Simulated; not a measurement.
```
SrTiSe3 (built on the sites of a database entry of CaTiO3): phonons and vibratio
1.0
     4.89953    0.00000    0.00000
     0.00000    4.89953    0.00000
     0.00000    0.00000    4.89953
Sr Ti Se
1 1 3
Direct
  0.00000 0.00000 0.00000
  0.50000 0.50000 0.50000
  0.00000 0.50000 0.50000
  0.50000 0.00000 0.50000
  0.50000 0.50000 0.00000
# method: DFT LDA, scalar-relativistic, plane waves, PAW
# program: unnamed code
# settings of one run: cutoff 420 eV, 6×6×6 k-mesh, 2×2×2 q-mesh, Methfessel-Paxton occupations, smearing width 0.15 eV
# cost: 2 runs, 2 min in all on 8 threads of Arm Neoverse V2, shared host (the runs of this entry)
# notes: The structure was built from a prototype and need not be the compound’s stable phase. The program’s warnings: eigensolver not converged and vibrations at or below zero. With no gap, or one that is small against the smearing, the frequencies hang on the k mesh and the smearing, most of all near Kohn anomalies. A phonon run warned that its eigensolver left some bands unconverged in a pass. The starting cell was built on a prototype and not taken from a measurement, so the phase need not exist. These are harmonic frequencies at zero temperature: anharmonic shifts, linewidths and thermal expansion are left out.
# space group (within 0.01 Å): Pm-3m
# volume per atom: 23.5 Å³
# electronic character: no gap on this mesh
# highest optical mode at the zone centre (no LO-TO term): 269 cm⁻¹
# lowest optical zone-centre mode: -22.8 cm⁻¹
# lowest mode on the q mesh (acoustic modes at Γ apart): -81.5 cm⁻¹
# highest frequency on the path or at a solved wavevector: 289 cm⁻¹
# imaginary modes on the 2×2×2 q mesh: yes
```

[Logs are printed without paths, hosts, clocks, repeated set-up lines and the standing remarks that a program may print on its own settings, such as how far it seeks lower states.]

[Hosts, paths, dates, database ids (printed as entryN), source tags and the programs' standing remarks are cut or masked in the printed files.]
